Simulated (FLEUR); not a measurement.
# Collinear magnetic orders of Fe2 W5 Fe2 001 with FLEUR

A self-consistent run ends on one state, which hangs on the start. Several orders of Fe2 W5 Fe2 001 are started in FLEUR and their energies compared.

Calculated with FLEUR MaX-R8.1; PBE; all-electron FLAPW film, Dirac cores, scalar-relativistic bands.

### Step 1. Starting point

The cell holds 9 atoms: 4 Fe and 5 W. Its edges and angles: a = 3.165 Å, b = 3.165 Å, c = 23.445 Å, α = 90.0°, β = 90.0°, γ = 90.0°. Ideal sites on the substrate's mesh, layer spacings from atomic volumes, unrelaxed. Vacuum lies along c.

Coordinates:

```xyz
9
Lattice="3.1650 0.0000 0.0000 0.0000 3.1650 0.0000 0.0000 0.0000 23.4453" Properties=species:S:1:pos:R:3
Fe    0.0000    0.0000    6.0000
Fe    1.5825    1.5825    7.1780
W     0.0000    0.0000    8.5581
W     1.5825    1.5825   10.1404
W     0.0000    0.0000   11.7226
W     1.5825    1.5825   13.3049
W     0.0000    0.0000   14.8872
Fe    1.5825    1.5825   16.2673
Fe    0.0000    0.0000   17.4453
```

It is built of layers of Fe (space group 229) and W (space group 229).

### Step 2. Run 1 (ferro ++++)

The parallel start comes first: it shows whether parallel moments hold.

inpgen writes inp.xml from crystal.txt; cutoffs, mixing, functional, smearing and local orbitals are then set in the file. The k list default-1 (kpts.xml, not shown) is a Γ-centred 20×20×1 mesh; where the ranks do not divide the number of points, some are split in two of half the weight.

Contents of inp.xml:

```
<?xml version="1.0" encoding="UTF-8" standalone="no"?>
<fleurInput fleurInputVersion="0.39">
   <comment>
      Fe4W5
   </comment>
   <calculationSetup>
      <cutoffs Kmax="3.61" Gmax="10.8" GmaxXC="10.8" numbands="0"/>
      <scfLoop itmax="150" minDistance="0.00002" maxIterBroyd="15" imix="Anderson" alpha="0.03" precondParam="0.0" spinf="2.0" sdNocoIR="T"/>
      <coreElectrons ctail="T" frcor="F" kcrel="0" coretail_lmax="0"/>
      <xcFunctional name="pbe" relativisticCorrections="F"/>
      <magnetism jspins="2"/>
      <soc l_soc="F" theta="0.0" phi="0.0" spav="F"/>
      <expertModes spex="0" secvar="F"/>
      <geometryOptimization l_f="F" forcealpha="1.0" forcemix="BFGS" epsdisp="0.00001" epsforce="0.00001"/>
      <ldaU l_linMix="F" mixParam="0.05" spinf="1.0"/>
   </calculationSetup>
   <cell>
      <bzIntegration valenceElectrons="134.0" mode="hist" fermiSmearingEnergy="0.00183747">
         <kPointListSelection listName="default-1"/>
         <xi:include xmlns:xi="http://www.w3.org/2001/XInclude" href="kpts.xml"> </xi:include>
      </bzIntegration>
      <xi:include xmlns:xi="http://www.w3.org/2001/XInclude" href="sym.xml"> </xi:include>
      <filmLattice scale="1.0" dVac="26.97" dTilda="29.47">
         <bravaisMatrixFilm>
            <row-1>    5.9809831843589993     0.0000000000000000</row-1>
            <row-2>    0.0000000000000000     5.9809831843589993</row-2>
         </bravaisMatrixFilm>
         <vacuumEnergyParameters vacuum="1" spinUp="-.25" spinDown="-.25"/>
      </filmLattice>
   </cell>
   <atomSpecies>
      <species name="Iron (Fe) 2.600" element="Fe" atomicNumber="26">
         <mtSphere radius="2.27" gridPoints="751" logIncrement="0.016"/>
         <atomicCutoffs lmax="8" lnonsphr="6"/>
         <electronConfig flipSpins="F">
            <coreConfig>(1s1/2) (2s1/2) (2p1/2) (2p3/2)</coreConfig>
            <valenceConfig>(3s1/2) (3p1/2) (3p3/2) (4s1/2) (3d3/2) (3d5/2)</valenceConfig>
            <stateOccupation state="(3d3/2)" spinUp="1.3" spinDown="1.1"/>
            <stateOccupation state="(3d5/2)" spinUp="3.0" spinDown="0.6"/>
         </electronConfig>
         <energyParameters s="4" p="4" d="3" f="4"/>
         <lo type="SCLO" l="0" n="3" eDeriv="0"/>
         <lo type="SCLO" l="1" n="3" eDeriv="0"/>
      </species>
      <species name="Tungsten (W)" element="W" atomicNumber="74">
         <mtSphere radius="2.32" gridPoints="767" logIncrement="0.017"/>
         <atomicCutoffs lmax="8" lnonsphr="6"/>
         <electronConfig flipSpins="F">
            <coreConfig>(1s1/2) (2s1/2) (2p1/2) (2p3/2) (3s1/2) (3p1/2) (3p3/2) (4s1/2) (3d3/2) (3d5/2) (4p1/2) (4p3/2) (4d3/2) (4d5/2) (4f5/2) (4f7/2)</coreConfig>
            <valenceConfig>(5s1/2) (5p1/2) (5p3/2) (6s1/2) (5d3/2) (5d5/2)</valenceConfig>
            <stateOccupation state="(5d3/2)" spinUp="0.800000" spinDown="0.800000"/>
            <stateOccupation state="(5d5/2)" spinUp="1.200000" spinDown="1.200000"/>
         </electronConfig>
         <energyParameters s="6" p="6" d="5" f="5"/>
         <lo type="SCLO" l="0" n="5" eDeriv="0"/>
         <lo type="SCLO" l="1" n="5" eDeriv="0"/>
      </species>
   </atomSpecies>
   <atomGroups>
      <atomGroup species="Iron (Fe) 2.600">
         <filmPos label="                   1">.0000000000 .0000000000 -10.8142268248</filmPos>
         <filmPos label="                   9">.0000000000 .0000000000 10.8142268248</filmPos>
         <force calculate="T" relaxXYZ="TTT"/>
      </atomGroup>
      <atomGroup species="Iron (Fe) 2.600">
         <filmPos label="                   2">1.000/2.000 1.000/2.000 -8.5882022909</filmPos>
         <filmPos label="                   8">1.000/2.000 1.000/2.000 8.5882022909</filmPos>
         <force calculate="T" relaxXYZ="TTT"/>
      </atomGroup>
      <atomGroup species="Tungsten (W)">
         <filmPos label="                   3">.0000000000 .0000000000 -5.9801342971</filmPos>
         <filmPos label="                   7">.0000000000 .0000000000 5.9801342971</filmPos>
         <force calculate="T" relaxXYZ="TTT"/>
      </atomGroup>
      <atomGroup species="Tungsten (W)">
         <filmPos label="                   4">1.000/2.000 1.000/2.000 -2.9900671486</filmPos>
         <filmPos label="                   6">1.000/2.000 1.000/2.000 2.9900671486</filmPos>
         <force calculate="T" relaxXYZ="TTT"/>
      </atomGroup>
      <atomGroup species="Tungsten (W)">
         <filmPos label="                   5">.0000000000 .0000000000 .0000000000</filmPos>
         <force calculate="T" relaxXYZ="TTT"/>
      </atomGroup>
   </atomGroups>
   <output dos="F" band="F" slice="F">
      <bandDOS minEnergy="-.5*Htr" maxEnergy="0.5*Htr" sigma="0.015" storeEVData="T"/>
      <plotting iplot="0" polar="F">
         <plot TwoD="T" vec1="  1.0  0.0  0.0" vec2="  0.0  1.0  0.0" vec3="  0.0  0.0  1.0" zero="  0.0  0.0 -0.5" file="plot"/>
      </plotting>
      <moessbauerParams electricFieldGradient="F" isomerShift="F" coreHyperfine="F" valenceHyperfine="F"/>
   </output>
</fleurInput>
```

Contents of crystal.txt:

```
Fe4W5
&input film=T cartesian=F /
3.16500000000  0.00000000000  0.00000000000
0.00000000000  3.16500000000  0.00000000000
0.00000000000  0.00000000000  1.00000000000
1.8897261246
1.0 1.0 1.0

9
26 0.00000000000  0.00000000000  -10.81422682481 : 2.600
26 0.50000000000  0.50000000000  -8.58820229090 : 2.600
74 0.00000000000  0.00000000000  -5.98013429709
74 0.50000000000  0.50000000000  -2.99006714855
74 0.00000000000  0.00000000000  0.00000000000
74 0.50000000000  0.50000000000  2.99006714855
74 0.00000000000  0.00000000000  5.98013429709
26 0.50000000000  0.50000000000  8.58820229090 : 2.600
26 0.00000000000  0.00000000000  10.81422682481 : 2.600

&kpt div1=20 div2=20 div3=1 gamma=T /
```

Started as:

```bash
$ OMP_NUM_THREADS=1 inpgen -f crystal.txt > inpgen.log  # inp.xml is then edited as shown
$ OMP_NUM_THREADS=1 mpirun -n 4 fleur_MPI > fleur.log
```

What it wrote:

```text
Welcome to FLEUR        (www.flapw.de)
      MaX-Release 8.1          (www.max-centre.eu)

 ========== k-point set info ==========
 Selected k-point list: default-1
 k-point list type: mesh
 0 x 0 x 0
 Number of k points: 68

 ------------Calculation Setup---------------------------
 Number of MPI-tasks      :            4
 Number of PE/node        :            4
 Number of OMP-threads    :            1
 k-points in parallel     :            4
 pe's per k-point         :            1
 No of k-point loops      :           17
 Eigenvalue solver        :       lapack
 Number of basis functions:          913
 Approximate size of matrices (H+S) per k-point:         0.012 GB
 --------------------------------------------------------
 Iteration:     1   Distance:      23.73143038 me/bohr^3
 Iteration:     2   Distance:      15.66455675 me/bohr^3
 Iteration:     3   Distance:      12.57302195 me/bohr^3
 Iteration:     4   Distance:      12.83729630 me/bohr^3
 Iteration:     5   Distance:       7.80829446 me/bohr^3
 Iteration:     6   Distance:       9.51240317 me/bohr^3
 Iteration:     7   Distance:       8.48970984 me/bohr^3
 Iteration:     8   Distance:       3.79999167 me/bohr^3
 Iteration:     9   Distance:       3.45484850 me/bohr^3
 Iteration:    10   Distance:       2.91792364 me/bohr^3
[... 32 iterations left out ...]
 Iteration:    43   Distance:       0.00013052 me/bohr^3
 Iteration:    44   Distance:       0.00014703 me/bohr^3
 Iteration:    45   Distance:       0.00013935 me/bohr^3
 Iteration:    46   Distance:       0.00014649 me/bohr^3
 Iteration:    47   Distance:       0.00011916 me/bohr^3
 Iteration:    48   Distance:       0.00006301 me/bohr^3
 Iteration:    49   Distance:       0.00004042 me/bohr^3
 Iteration:    50   Distance:       0.00002507 me/bohr^3
 Iteration:    51   Distance:       0.00002161 me/bohr^3
 Iteration:    52   Distance:       0.00001462 me/bohr^3

 ********************************************************************
 Run finished successfully
 Stop message:
   all done
 ********************************************************************

--- out.xml (last complete iteration) ---
<iteration numberForCurrentRun="   52" overallNumber="   52">
         [... left out ...]
         <bandgap value="0.0007679159" units="eV"/>
         <sumValenceSingleParticleEnergies value="-166.3329241317" units="Htr"/>
         <FermiEnergy value="-0.1381896495" units="Htr"/>
         <valenceDensity>
            <mtCharges spin="1">
               <mtCharge atomType="1" total="8.7117018" s="1.1892021" p="3.0915620" d="4.4228100" f="0.0062428"/>
               <mtCharge atomType="2" total="8.3778630" s="1.1933921" p="3.1660875" d="4.0053363" f="0.0102247"/>
               <mtCharge atomType="3" total="5.5675491" s="1.1478442" p="3.0556331" d="1.3427490" f="0.0178621"/>
               <mtCharge atomType="4" total="5.7193333" s="1.1521471" p="3.0628542" d="1.4852680" f="0.0162579"/>
               <mtCharge atomType="5" total="5.6802202" s="1.1510741" p="3.0669277" d="1.4418918" f="0.0174354"/>
            </mtCharges>
            <mtCharges spin="2">
               <mtCharge atomType="1" total="5.8848990" s="1.1714357" p="3.1025089" d="1.6035555" f="0.0059659"/>
               <mtCharge atomType="2" total="6.4550964" s="1.1835329" p="3.1772524" d="2.0823076" f="0.0097015"/>
               <mtCharge atomType="3" total="5.7708970" s="1.1560083" p="3.0679407" d="1.5271307" f="0.0170623"/>
               <mtCharge atomType="4" total="5.6863452" s="1.1517862" p="3.0677919" d="1.4469871" f="0.0168864"/>
               <mtCharge atomType="5" total="5.7062197" s="1.1528426" p="3.0678041" d="1.4655325" f="0.0171972"/>
            </mtCharges>
            <spinDependentCharge spin="1" total="71.4887392" interstitial="8.9354271" mtSpheres="62.4331145" vacuum1="0.0600988"/>
            <spinDependentCharge spin="2" total="62.5112611" interstitial="9.1106111" mtSpheres="53.3006948" vacuum1="0.0499776"/>
            <totalCharge value="134.0000002352"/>
         </valenceDensity>
         [... left out ...]
         <allElectronCharges>
            <spinDependentCharge spin="1" total="241.4887391" interstitial="8.9663847" mtSpheres="232.4021569" vacuum1="0.0600988"/>
            <spinDependentCharge spin="2" total="232.5112610" interstitial="9.1417732" mtSpheres="223.2695326" vacuum1="0.0499776"/>
            <totalCharge value="474.0000000739"/>
         </allElectronCharges>
         <magneticMomentsInMTSpheres units="muBohr">
            <globalMagMoment atomType="1" vec="0.00000   0.00000   2.82680"/>
            <localMagMoment atomType="1" vec="0.00000   0.00000   2.82680"/>
            <globalMagMoment atomType="2" vec="0.00000   0.00000   1.92276"/>
            <localMagMoment atomType="2" vec="0.00000   0.00000   1.92276"/>
            <globalMagMoment atomType="3" vec="0.00000   0.00000  -0.20324"/>
            <localMagMoment atomType="3" vec="0.00000   0.00000  -0.20324"/>
            <globalMagMoment atomType="4" vec="0.00000   0.00000   0.03298"/>
            <localMagMoment atomType="4" vec="0.00000   0.00000   0.03298"/>
            <globalMagMoment atomType="5" vec="0.00000   0.00000  -0.02599"/>
            <localMagMoment atomType="5" vec="0.00000   0.00000  -0.02599"/>
         </magneticMomentsInMTSpheres>
         <moessbauerParams unitsHFF="kG" unitsIS="e/bohr^3" unitsEFG="Htr/bohr^2">
         </moessbauerParams>
         <totalEnergy value="   -85921.7794814430" units="Htr">
            <sumOfEigenvalues value="   -52678.9715155439">
               <coreElectrons value="-52512.6385914122"/>
               <valenceElectrons value="-166.3329241317"/>
            </sumOfEigenvalues>
            <densityCoulombPotentialIntegral value="-146503.4920121314"/>
            <densityEffectivePotentialIntegral value="-148922.5698631032"/>
            <chargeDenXCDenIntegral value="-1850.7042191825"/>
            <FockExchangeEnergyValence value="0.0000000000"/>
            <FockExchangeEnergyCore value="0.0000000000"/>
            <atomTypeDependentContributions atomType="1">
               <electronNucleiInteractionDifferentMTs value="3036.6841794805"/>
               <MadelungTerm value="-11.3916860437"/>
            </atomTypeDependentContributions>
            <atomTypeDependentContributions atomType="2">
               <electronNucleiInteractionDifferentMTs value="3039.3790509045"/>
               <MadelungTerm value="-8.8025045255"/>
            </atomTypeDependentContributions>
            <atomTypeDependentContributions atomType="3">
               <electronNucleiInteractionDifferentMTs value="40323.7334195217"/>
               <MadelungTerm value="-62.5600060099"/>
            </atomTypeDependentContributions>
            <atomTypeDependentContributions atomType="4">
               <electronNucleiInteractionDifferentMTs value="40326.5506259612"/>
               <MadelungTerm value="-60.4971696373"/>
            </atomTypeDependentContributions>
            <atomTypeDependentContributions atomType="5">
               <electronNucleiInteractionDifferentMTs value="20162.8596205670"/>
               <MadelungTerm value="-30.4693411028"/>
            </atomTypeDependentContributions>
            <tkbTimesEntropy value="0.0027509329"/>
            <freeEnergy value="-85921.7822323758"/>
            <extrapolationTo0K value="-85921.7808569094"/>
         </totalEnergy>
         <densityConvergence units="me/bohr^3">
            <chargeDensity spin="1" distance="0.0000099934"/>
            <chargeDensity spin="2" distance="0.0000081669"/>
            <overallChargeDensity distance="0.0000146240"/>
            <spinDensity distance="0.0000109211"/>
         </densityConvergence>
      </iteration>
```

Run time: 12 min. Hardware: 4 MPI ranks of Arm Neoverse V2, shared host; peak memory 0.53 GiB.

Spin moment in the muffin-tin sphere by atom:

```tsv
atom	spin moment in the muffin-tin sphere (μB)
Fe1	2.83
Fe2	1.92
W3	-0.20
W4	0.03
W5	-0.03
W6	0.03
W7	-0.20
Fe8	1.92
Fe9	2.83
```

Read from the output:

```yaml
free_energy: -2338050.8033 eV
program_s_band_gap_on_this_mesh_in_a_metal_only_a_level_spacing: 7.68e-4 eV
magnetization: 8.977 μB
final_state: ferromagnetic, with opposed induced moments
```

After 52 cycles the largest moment stands at 2.83 μB.

(Part 1 of 2 ends here.)

[Logs and program files are shortened in this print: banners, set-up blocks, solver, clock and traceback lines can be left out without a mark of their own.]

[Logs are printed without paths, hosts, clocks, repeated set-up lines and the standing remarks that a program may print on its own settings, such as how far it seeks lower states.]

[Hosts, paths, dates, database ids (printed as entryN), source tags and the programs' standing remarks are cut or masked in the printed files.]

[Where a cell is said to come from a database of computed structures, the database is the Materials Project.]
